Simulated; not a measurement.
# AlP(100) slab, H on both faces (108 atoms): cheaper and dearer calculations compared

One fixed geometry of AlP(100) slab, H on both faces (108 atoms) is solved on a ladder of settings. A setting counts as converged where the r.m.s. difference of forces stays under 1 % of the r.m.s. force.

Main program and level: unnamed code; Kohn-Sham DFT, PBE, PAW (set soft_2), plane waves.

This is a report of a sequence of runs, with most program output left out.

### 1. The structure

The cell holds 108 atoms: 36 Al, 36 P and 36 H. Its edges and angles: a = 11.589 Å, b = 11.589 Å, c = 21.292 Å, α = 90.0°, β = 90.0°, γ = 90.0°. It derives from AlP (zinc-blende). Zinc-blende AlP (a = 5.463 Å), (100) slab of 8 atomic planes, 3 x 3 surface cells, H on the broken bonds of both faces, 10 Å of vacuum; displaced by a Gaussian of 0.02 Å. Regions: slab, 72 atoms (36 Al and 36 P); hydrogen, 36 atoms (36 H). Vacuum lies along c.

Limits known from the start: Caps of real hydrogen don't mimic the fractional bonds of a polar compound, so surface states and strained caps may belong to the model. Beside vacuum, support functions can miss their usual error bounds without a warning. Only the Γ point is sampled in the main run, in a cell whose shortest periodic width is 12 Å.

### 2. Plane-wave single point

This run is the reference for what follows, at a cutoff of 420 eV.

The input, input.yaml:

```yaml
crystal:
  lattice:
    - [11.58877, 0.0, 0.0]
    - [0.0, 11.58877, 0.0]
    - [0.0, 0.0, 21.2923]
  atoms:
    - { symbol: Al, position: [0.26542, 0.16781, 0.33636] }
    - { symbol: P, position: [0.26796, 0.33433, 0.27551] }
    - { symbol: Al, position: [0.10083, 0.33669, 0.46585] }
    - { symbol: P, position: [0.10318, 0.16805, 0.40172] }
    - { symbol: Al, position: [0.26675, 0.16846, 0.59278] }
    - { symbol: P, position: [0.26358, 0.33514, 0.53014] }
    - { symbol: Al, position: [0.10008, 0.33338, 0.72302] }
    - { symbol: P, position: [0.09837, 0.16726, 0.65772] }
    - { symbol: Al, position: [0.26592, 0.49995, 0.33628] }
    - { symbol: P, position: [0.26851, 0.67006, 0.2734] }
    - { symbol: Al, position: [0.10175, 0.6673, 0.46751] }
    - { symbol: P, position: [0.10453, 0.50431, 0.40191] }
    - { symbol: Al, position: [0.26701, 0.5019, 0.59383] }
    - { symbol: P, position: [0.26378, 0.66698, 0.52893] }
    - { symbol: Al, position: [0.10155, 0.66681, 0.72064] }
    - { symbol: P, position: [0.10161, 0.50262, 0.6591] }
    - { symbol: Al, position: [0.26747, 0.83225, 0.33723] }
    - { symbol: P, position: [0.26664, 0.99845, 0.27166] }
    - { symbol: Al, position: [0.10172, 0.99887, 0.46658] }
    - { symbol: P, position: [0.10191, 0.83579, 0.40148] }
    - { symbol: Al, position: [0.26679, 0.8337, 0.59411] }
    - { symbol: P, position: [0.26701, 0.00125, 0.53108] }
    - { symbol: Al, position: [0.10104, 0.00022, 0.72389] }
    - { symbol: P, position: [0.09711, 0.8361, 0.65698] }
    - { symbol: Al, position: [0.60069, 0.16842, 0.33653] }
    - { symbol: P, position: [0.60287, 0.33256, 0.27361] }
    - { symbol: Al, position: [0.43364, 0.33537, 0.46539] }
    - { symbol: P, position: [0.43356, 0.16357, 0.40232] }
    - { symbol: Al, position: [0.59842, 0.16672, 0.59355] }
    - { symbol: P, position: [0.59671, 0.33581, 0.5298] }
    - { symbol: Al, position: [0.43331, 0.33072, 0.72196] }
    - { symbol: P, position: [0.43224, 0.16662, 0.65751] }
    - { symbol: Al, position: [0.59839, 0.50252, 0.33711] }
    - { symbol: P, position: [0.59418, 0.66201, 0.27383] }
    - { symbol: Al, position: [0.4341, 0.66881, 0.46578] }
    - { symbol: P, position: [0.43168, 0.50008, 0.40092] }
    - { symbol: Al, position: [0.59977, 0.4991, 0.59542] }
    - { symbol: P, position: [0.60081, 0.66633, 0.53033] }
    - { symbol: Al, position: [0.43372, 0.66575, 0.7237] }
    - { symbol: P, position: [0.43607, 0.50218, 0.65729] }
    - { symbol: Al, position: [0.60106, 0.83477, 0.33714] }
    - { symbol: P, position: [0.59777, 0.99599, 0.27403] }
    - { symbol: Al, position: [0.43398, 0.00015, 0.46536] }
    - { symbol: P, position: [0.43347, 0.82926, 0.4005] }
    - { symbol: Al, position: [0.59934, 0.83175, 0.59477] }
    - { symbol: P, position: [0.59932, 0.00153, 0.5308] }
    - { symbol: Al, position: [0.43691, 0.99821, 0.72281] }
    - { symbol: P, position: [0.4315, 0.83528, 0.65866] }
    - { symbol: Al, position: [0.93549, 0.16699, 0.33846] }
    - { symbol: P, position: [0.9354, 0.33387, 0.27417] }
    - { symbol: Al, position: [0.7658, 0.33043, 0.46562] }
    - { symbol: P, position: [0.76874, 0.16655, 0.40163] }
    - { symbol: Al, position: [0.93153, 0.16763, 0.59483] }
    - { symbol: P, position: [0.933, 0.3344, 0.53197] }
    - { symbol: Al, position: [0.76567, 0.33271, 0.72093] }
    - { symbol: P, position: [0.7648, 0.16514, 0.65821] }
    - { symbol: Al, position: [0.93481, 0.50247, 0.33684] }
    - { symbol: P, position: [0.93252, 0.66544, 0.27311] }
    - { symbol: Al, position: [0.76702, 0.66613, 0.46539] }
    - { symbol: P, position: [0.76481, 0.49882, 0.40238] }
    - { symbol: Al, position: [0.93125, 0.50404, 0.59495] }
    - { symbol: P, position: [0.93387, 0.66812, 0.53127] }
    - { symbol: Al, position: [0.76789, 0.66586, 0.72153] }
    - { symbol: P, position: [0.76882, 0.49815, 0.65634] }
    - { symbol: Al, position: [0.93391, 0.83355, 0.33934] }
    - { symbol: P, position: [0.93141, 0.00091, 0.27168] }
    - { symbol: Al, position: [0.76945, 0.99843, 0.46568] }
    - { symbol: P, position: [0.76582, 0.83124, 0.40152] }
    - { symbol: Al, position: [0.93341, 0.83353, 0.59221] }
    - { symbol: P, position: [0.93344, 0.00029, 0.52938] }
    - { symbol: Al, position: [0.76854, 0.99874, 0.72258] }
    - { symbol: P, position: [0.76738, 0.83391, 0.65844] }
    - { symbol: H, position: [0.36522, 0.33438, 0.23536] }
    - { symbol: H, position: [0.16571, 0.33195, 0.23563] }
    - { symbol: H, position: [0.98874, 0.33396, 0.76444] }
    - { symbol: H, position: [0.21126, 0.33495, 0.76519] }
    - { symbol: H, position: [0.16687, 0.6667, 0.23408] }
    - { symbol: H, position: [0.36596, 0.66717, 0.23532] }
    [... 24 atom lines left out ...]
    - { symbol: H, position: [0.65652, 0.66582, 0.76398] }
    - { symbol: H, position: [0.88022, 0.66092, 0.76469] }
    - { symbol: H, position: [0.83648, 0.00028, 0.23455] }
    - { symbol: H, position: [0.03537, 0.0004, 0.23559] }
    - { symbol: H, position: [0.87609, 0.00132, 0.76465] }
    - { symbol: H, position: [0.65542, 0.00024, 0.76358] }
kpoints:
  mp_grid: { grid: [1, 1, 1] }
hamiltonian:
  xc: pbe
scf:
  occupations: { method: gaussian, width: 0.05 }
output:
  forces: true
  populations: true
  dos:
    method: { smearing: { sigma: 0.08 } }
    de: 0.1
    projected:
      site_lists:
        Al: [Al]
        H: [H]
        P: [P]
        slab: [0, 1, 2, 3, 4, 5, 6, 7, 8, 9, 10, 11, 12, 13, 14, 15, 16, 17, 18, 19, 20, 21, 22, 23, 24, 25, 26, 27, 28, 29, 30, 31, 32, 33, 34, 35, 36, 37, 38, 39, 40, 41, 42, 43, 44, 45, 46, 47, 48, 49, 50, 51, 52, 53, 54, 55, 56, 57, 58, 59, 60, 61, 62, 63, 64, 65, 66, 67, 68, 69, 70, 71]
        hydrogen: [72, 73, 74, 75, 76, 77, 78, 79, 80, 81, 82, 83, 84, 85, 86, 87, 88, 89, 90, 91, 92, 93, 94, 95, 96, 97, 98, 99, 100, 101, 102, 103, 104, 105, 106, 107]
  eigenvalues: true
  write_density: true
  write_potential: true
  volumetric_format: npy
  elf: true
```

The run is started by

```sh
$ dft run input.yaml --threads 4 --pin off --max-ram 8192MiB --backend cpu --events-out ev --progress --plain --runs-dir out
```

Elapsed: 23 s, on 4 threads of Intel Xeon 6975P-C (Granite Rapids), shared host; peak memory 2.7 GiB.

The program notes that the exchange-correlation potential is rough where the density is thin.

The run gave:

* free energy: -47139.3500 eV
* free energy per atom: -436.4755 eV/atom
* SCF cycles: 30
* r.m.s. force component: 0.4463 eV/Å
* longest force: 2.322 eV/Å
* Fermi energy: 2.4 eV
* levels partly filled by over 2 per cent: 7
* spilling of the projection: 0.01093

The r.m.s. force component of 0.45 eV/Å sets the scale for the differences below.

### 3. Cutoff 300 eV

A lower cutoff means fewer plane waves; the question is what that does to the forces. It goes from 420 to 300 eV.

input.yaml: that of step 2 with these lines changed.

```diff
@@ -27,5 +27,3 @@
   eigenvalues: true
-  write_density: true
-  write_potential: true
-  volumetric_format: npy
-  elf: true
+basis:
+  ecutwfc: "300 eV"
```

Elapsed: 15 s, on 4 threads; peak memory 1.8 GiB; 56 s of CPU time.

The program notes that the cutoff lies under the one recommended for these potentials.

Forces differ from the reference by 18 meV/Å r.m.s., 4.0 % of their size, over a tolerance of 1 %; the energy by +31 meV/atom. The setting is coarser than the default on purpose.

### 4. Spin polarised

Spin is switched on, but no starting moments are typed.

input.yaml: that of step 3 with these lines changed.

```diff
@@ -13,7 +13,8 @@
   occupations: { method: gaussian, width: 0.05 }
+  lower_state_search: "off"
 output:
   forces: true
-  populations: true
+  populations: intrinsic
   dos:
-    method: { smearing: { sigma: 0.08 } }
+    method: { smearing: { sigma: 0.1 } }
     de: 0.1
@@ -27,3 +28,3 @@
   eigenvalues: true
-basis:
-  ecutwfc: "300 eV"
+magnetization:
+  spin_polarized: true
```

The job ended after 58 s (4 threads; peak memory 4.4 GiB; 3.7 min of CPU time).

The program notes that spin was on with no starting moments.

Keys that differ from the reference: magnetization.spin_polarized = true and scf.lower_state_search = "off".

Forces differ from the reference by 30 meV/Å r.m.s., 6.8 % of their size; the energy by -3.0 meV/atom. It took 58 s and 44 cycles; the reference's time can't be set against it, since the two runs asked for unlike analyses. With spin the free energy lies 3.0 meV/atom lower, so the unpolarised reference isn't the lowest state found.

Numbers from this run:

| Quantity | Value |
| --- | --- |
| free energy | -47139.6769 eV |
| free energy per atom | -436.4785 eV/atom |
| SCF cycles | 44 |
| r.m.s. force component | 0.4503 eV/Å |
| longest force | 2.342 eV/Å |
| Fermi energy | 2.33 eV |
| levels partly filled by over 2 per cent | 5 |
| total moment | 3.995 μB |
| absolute moment | 4.292 μB |

Length of the force by element:

```tsv
element	coordination	atoms	mean length of the force (eV/Å)	spread	least	most
Al	all	36	0.645	0.252	0.167	1.17
H	all	36	0.618	0.282	0.274	1.53
P	all	36	0.846	0.410	0.383	2.34
```

Intrinsic-atomic-orbital charges by element:

```tsv
element	coordination	atoms	mean charge (e)	spread	least	most
Al	all	36	0.368	0.0506	0.286	0.452
H	all	36	-0.0762	0.0639	-0.160	-0.0029
P	all	36	-0.291	0.177	-0.414	0.0267
```

By region:

```tsv
region	atoms	mean length of the force (eV/Å)	net charge (e)
slab	72	0.746	2.74
hydrogen	36	0.618	-2.74
```

Magnetic moments by element:

```tsv
element	coordination	atoms	mean moment (μB)	spread	least	most
Al	all	36	0.0046	0.0023	6.0e-4	0.0094
H	all	36	0.0325	0.0279	1.0e-4	0.0653
P	all	36	0.0023	0.0017	-7.0e-4	0.0051
```

Density of states as counts of states in windows of 0.5 eV (from the Fermi level), total and the larger projections:

```tsv
from (eV)	to (eV)	total up	total down	slab	P p	Al p	H s	hydrogen
-10	-9.5	1.0	0.7	0.9	0.7	0.0	0.8	0.8
-9.5	-9	4.9	5.1	5.0	4.3	0.2	4.8	4.8
-9	-8.5	0.0	0.2	0.1	0.1	0.0	0.1	0.1
-8.5	-8	1.0	0.8	1.5	0.9	0.1	0.3	0.3
-8	-7.5	10.5	7.9	15.1	8.7	1.1	3.0	3.0
-7.5	-7	3.4	5.8	7.0	3.9	1.1	2.1	2.1
-7	-6.5	13.9	11.0	18.1	10.2	2.8	6.5	6.5
-6.5	-6	7.4	9.8	15.0	8.6	2.3	2.1	2.1
-6	-5.5	7.9	8.7	15.5	9.4	2.4	1.0	1.0
-5.5	-5	6.2	6.1	11.8	7.5	3.6	0.4	0.4
-5	-4.5	9.6	8.3	16.4	10.6	4.5	1.3	1.3
-4.5	-4	12.7	13.4	23.6	16.0	5.6	2.3	2.3
-4	-3.5	9.7	8.9	17.6	12.0	4.8	0.8	0.8
-3.5	-3	13.9	14.9	27.7	20.0	6.9	0.8	0.8
-3	-2.5	7.9	8.3	15.8	12.2	3.4	0.2	0.2
-2.5	-2	5.1	3.5	7.9	5.9	1.7	0.7	0.7
-2	-1.5	7.7	7.6	12.4	7.6	3.9	2.7	2.7
-1.5	-1	0.1	2.0	1.5	0.6	0.6	0.6	0.6
-1	-0.5	0.8	0.6	1.2	0.2	0.7	0.1	0.1
-0.5	0	4.8	0.6	2.9	0.8	1.7	2.1	2.1
0	0.5	10.2	13.6	15.5	5.4	6.0	5.4	5.4
0.5	1	7.3	8.0	12.0	1.7	6.1	0.7	0.7
1	1.5	13.0	12.7	18.1	4.3	7.1	0.6	0.6
1.5	2	8.2	7.1	11.0	2.1	5.2	0.8	0.8
2	2.5	14.0	14.7	18.7	4.4	8.3	1.9	1.9
2.5	3	13.4	12.7	17.9	3.2	12.2	1.1	1.1
```

Between -15 and -10 eV lie 72 more states.

The levels nearest the highest filled one (over half full), pooled over k-points and spins:

```tsv
level less the highest filled one (eV)	occupation
-0.538	1
-0.503	1
-0.229	1
-0.127	1
-0.0475	0.956
0	0.644
0.0348	0.269
0.0612	0.087
0.076	0.038
0.108	0.004
0.116	0.002
0.130	0
```

### 5. Isolated slab (cell lengthened by the program)

Periodic images along the normal couple through the vacuum; this run cuts them off.

input.yaml: that of step 4 with these lines changed.

```diff
@@ -7,2 +7,3 @@
     [... the 108 atom lines of step 2 ...]
+  periodic: [true, true, false]
 kpoints:
@@ -13,3 +14,2 @@
   occupations: { method: gaussian, width: 0.05 }
-  lower_state_search: "off"
 output:
@@ -28,3 +28,4 @@
   eigenvalues: true
-magnetization:
-  spin_polarized: true
+  write_density: true
+  write_potential: true
+  volumetric_format: npy
```

Run time: 54 s. Hardware: 4 threads; peak memory 5.4 GiB; 3.4 min of CPU time.

The program notes that it set the height of the cell itself.

Forces differ from the reference by 33 meV/Å r.m.s., 7.5 % of their size; the energy by +3.2 meV/atom. It took 54 s and 27 cycles; the reference's time can't be set against it, since the two runs asked for unlike analyses.

Read from the output:

```
free energy                             : -47139.0000 eV
free energy per atom                    : -436.4722 eV/atom
SCF cycles                              : 27
r.m.s. force component                  : 0.4525 eV/Å
longest force                           : 2.321 eV/Å
Fermi energy                            : -3.009 eV
levels partly filled by over 2 per cent : 7
potential 4.5 Å over the upper face     : 4.459 eV
potential 4.5 Å under the lower face    : 1.56 eV
```

Length of the force by element:

```tsv
element	coordination	atoms	mean length of the force (eV/Å)	spread	least	most
Al	all	36	0.640	0.265	0.193	1.15
H	all	36	0.634	0.299	0.178	1.56
P	all	36	0.832	0.424	0.315	2.32
```

Intrinsic-atomic-orbital charges by element:

```tsv
element	coordination	atoms	mean charge (e)	spread	least	most
Al	all	36	0.370	0.0549	0.282	0.463
H	all	36	-0.0757	0.0558	-0.151	-0.0078
P	all	36	-0.294	0.172	-0.415	0.0193
```

By region:

```tsv
region	atoms	mean length of the force (eV/Å)	net charge (e)
slab	72	0.736	2.72
hydrogen	36	0.634	-2.72
```

Density of states as counts of states in windows of 1 eV (from the Fermi level), total and the larger projections:

```tsv
from (eV)	to (eV)	total	slab	P p	Al p	H s	hydrogen	Al s
-14	-13	8.8	6.9	0.2	1.0	1.9	1.9	0.8
-13	-12	11.8	11.6	0.3	2.8	0.1	0.1	2.1
-12	-11	31.6	31.2	0.7	8.5	0.2	0.2	3.5
-11	-10	8.7	8.6	0.1	2.5	0.0	0.0	0.5
-10	-9	11.9	5.9	5.1	0.2	5.8	5.8	0.2
-9	-8	2.1	1.7	1.0	0.1	0.4	0.4	0.5
-8	-7	27.4	22.0	12.6	2.1	5.1	5.1	6.4
-7	-6	43.8	34.6	19.5	5.3	8.8	8.8	8.1
-6	-5	27.7	26.2	16.3	6.0	1.3	1.3	2.6
-5	-4	45.1	41.1	27.3	10.5	3.6	3.6	2.5
-4	-3	47.2	45.2	32.1	11.6	1.5	1.5	1.1
-3	-2	24.4	23.5	18.2	4.7	0.6	0.6	0.3
-2	-1	16.4	12.6	7.0	4.4	3.6	3.6	1.0
-1	0	7.1	4.3	1.2	2.4	2.2	2.2	0.3
0	1	39.4	27.2	7.0	12.1	6.1	6.1	3.7
1	2	48.5	31.8	6.8	13.6	1.7	1.7	7.0
2	3	58.0	34.7	7.3	19.6	2.6	2.6	4.9
```

Between -15 and -14 eV lie 11 more states.

The levels nearest the highest filled one (over half full), pooled over k-points and spins:

```tsv
level less the highest filled one (eV)	occupation
-1.87	2
-1.85	2
-1.57	2
-1.54	2
-0.553	2
0	1.26
0.0126	0.981
0.0259	0.69
0.0397	0.43
0.048	0.305
0.0627	0.15
0.0631	0.146
```

Planar average of the electrostatic potential energy along the normal, with the Fermi level as zero, after a running mean with a triangular window 4 Å wide at its base:

```tsv
height (Å)	potential energy (eV)
0.0	1.56
1.3	1.56
2.6	1.48
3.9	-0.08
5.2	-3.99
6.7	-5.53
8.0	-5.31
9.3	-4.92
10.6	-4.69
11.9	-4.52
13.2	-4.27
14.5	-3.84
15.8	-0.98
17.2	2.58
18.6	4.36
19.9	4.46
21.2	4.46
22.5	4.46
23.8	4.46
25.2	4.46
26.5	4.46
27.8	4.46
29.2	4.46
30.5	4.46
31.8	4.43
33.1	3.81
34.5	2.41
35.8	1.63
37.1	1.56
38.4	1.56
39.7	1.56
41.1	1.56
42.5	1.56
43.8	1.56
45.1	1.56
46.4	1.56
```

### 6. K-mesh 2×2×1

A denser mesh tests the sampling of the Brillouin zone.

input.yaml: that of step 5 with these lines changed.

```diff
@@ -7,5 +7,4 @@
     [... the 108 atom lines of step 2 ...]
-  periodic: [true, true, false]
 kpoints:
-  mp_grid: { grid: [1, 1, 1] }
+  mp_grid: { grid: [2, 2, 1] }
 hamiltonian:
@@ -16,5 +15,5 @@
   forces: true
-  populations: intrinsic
+  populations: true
   dos:
-    method: { smearing: { sigma: 0.1 } }
+    method: { smearing: { sigma: 0.15 } }
     de: 0.1
@@ -28,4 +27 @@
   eigenvalues: true
-  write_density: true
-  write_potential: true
-  volumetric_format: npy
```

Wall time 71 s (4 threads); peak memory 5.7 GiB.

The program notes that it cut back its work space to fit the memory limit.

Forces differ from the reference by 86 meV/Å r.m.s., 19 % of their size, far over a tolerance of 1 %; the energy by -38 meV/atom. It took 71 s and 16 cycles; the reference's time can't be set against it, since the two runs asked for unlike analyses. This is the tighter run, so the reference isn't converged in this setting (nor is this run shown to be).

### 7. Dispersion D3(BJ)

Semilocal functionals miss long-range dispersion, so a term for it is added. Such a term doesn't depend on the density, so the levels stay.

This step: Kohn-Sham DFT, PBE+D3(BJ), PAW (set soft_2), plane waves.

input.yaml: that of step 6 with these lines changed.

```diff
@@ -8,5 +8,6 @@
 kpoints:
-  mp_grid: { grid: [2, 2, 1] }
+  mp_grid: { grid: [1, 1, 1] }
 hamiltonian:
   xc: pbe
+  dispersion: d3bj
 scf:
@@ -17,3 +18,3 @@
   dos:
-    method: { smearing: { sigma: 0.15 } }
+    method: { smearing: { sigma: 0.1 } }
     de: 0.1
```

It took 23 s on 4 threads; peak memory 2.7 GiB; 85 s of CPU time.

Forces differ from the reference by 27 meV/Å r.m.s., 6.1 % of their size.

### 8. Support functions high

The cell is solved in localised support functions.

This step: Kohn-Sham DFT, PBE, PAW (set soft_2), localised support functions (high).

input.yaml: that of step 7 with these lines changed.

```diff
@@ -11,5 +11,7 @@
   xc: pbe
-  dispersion: d3bj
 scf:
   occupations: { method: gaussian, width: 0.05 }
+  eigensolver: { kind: { support_functions: { accuracy: high } } }
+  mixing: { beta: 0.2 }
+  max_iter: 150
 output:
@@ -18,3 +20,3 @@
   dos:
-    method: { smearing: { sigma: 0.1 } }
+    method: { smearing: { sigma: 0.08 } }
     de: 0.1
@@ -27,2 +29 @@
         hydrogen: [72, 73, 74, 75, 76, 77, 78, 79, 80, 81, 82, 83, 84, 85, 86, 87, 88, 89, 90, 91, 92, 93, 94, 95, 96, 97, 98, 99, 100, 101, 102, 103, 104, 105, 106, 107]
-  eigenvalues: true
```

It took 11 min on 4 threads; peak memory 7.3 GiB; 42 min of CPU time.

The program notes that the band table was not solved further than the SCF left it, no search for missed states was made and it switched symmetry off.

Keys that differ from the reference: support_functions.accuracy = "high", scf.max_iter = 150 and scf.mixing.beta = 0.2.

Forces differ from the reference by 1.3 meV/Å r.m.s., 0.30 % of their size, within a tolerance of 1 %; the energy by -1.2 meV/atom.

### 9. Cutoff 600 eV

A higher cutoff tests whether the basis of the reference is converged. It goes from 420 to 600 eV.

This step: Kohn-Sham DFT, PBE, PAW (set soft_2), plane waves.

input.yaml: that of step 8 with these lines changed.

```diff
@@ -13,5 +13,2 @@
   occupations: { method: gaussian, width: 0.05 }
-  eigensolver: { kind: { support_functions: { accuracy: high } } }
-  mixing: { beta: 0.2 }
-  max_iter: 150
 output:
@@ -29 +26,4 @@
         hydrogen: [72, 73, 74, 75, 76, 77, 78, 79, 80, 81, 82, 83, 84, 85, 86, 87, 88, 89, 90, 91, 92, 93, 94, 95, 96, 97, 98, 99, 100, 101, 102, 103, 104, 105, 106, 107]
+  eigenvalues: true
+basis:
+  ecutwfc: "600 eV"
```

Elapsed: 38 s, on 4 threads; peak memory 4.3 GiB.

Forces differ from the reference by 1.1 meV/Å r.m.s., 0.24 % of their size, well within a tolerance of 1 %; the energy by -0.97 meV/atom. It took 38 s and 30 cycles; the reference's time can't be set against it, since the two runs asked for unlike analyses.

[end of part 1 of 2]

[Logs are printed without paths, hosts, clocks, repeated set-up lines and the standing remarks that a program may print on its own settings, such as how far it seeks lower states.]

[Hosts, paths, dates, database ids (printed as entryN), source tags and the programs' standing remarks are cut or masked in the printed files.]
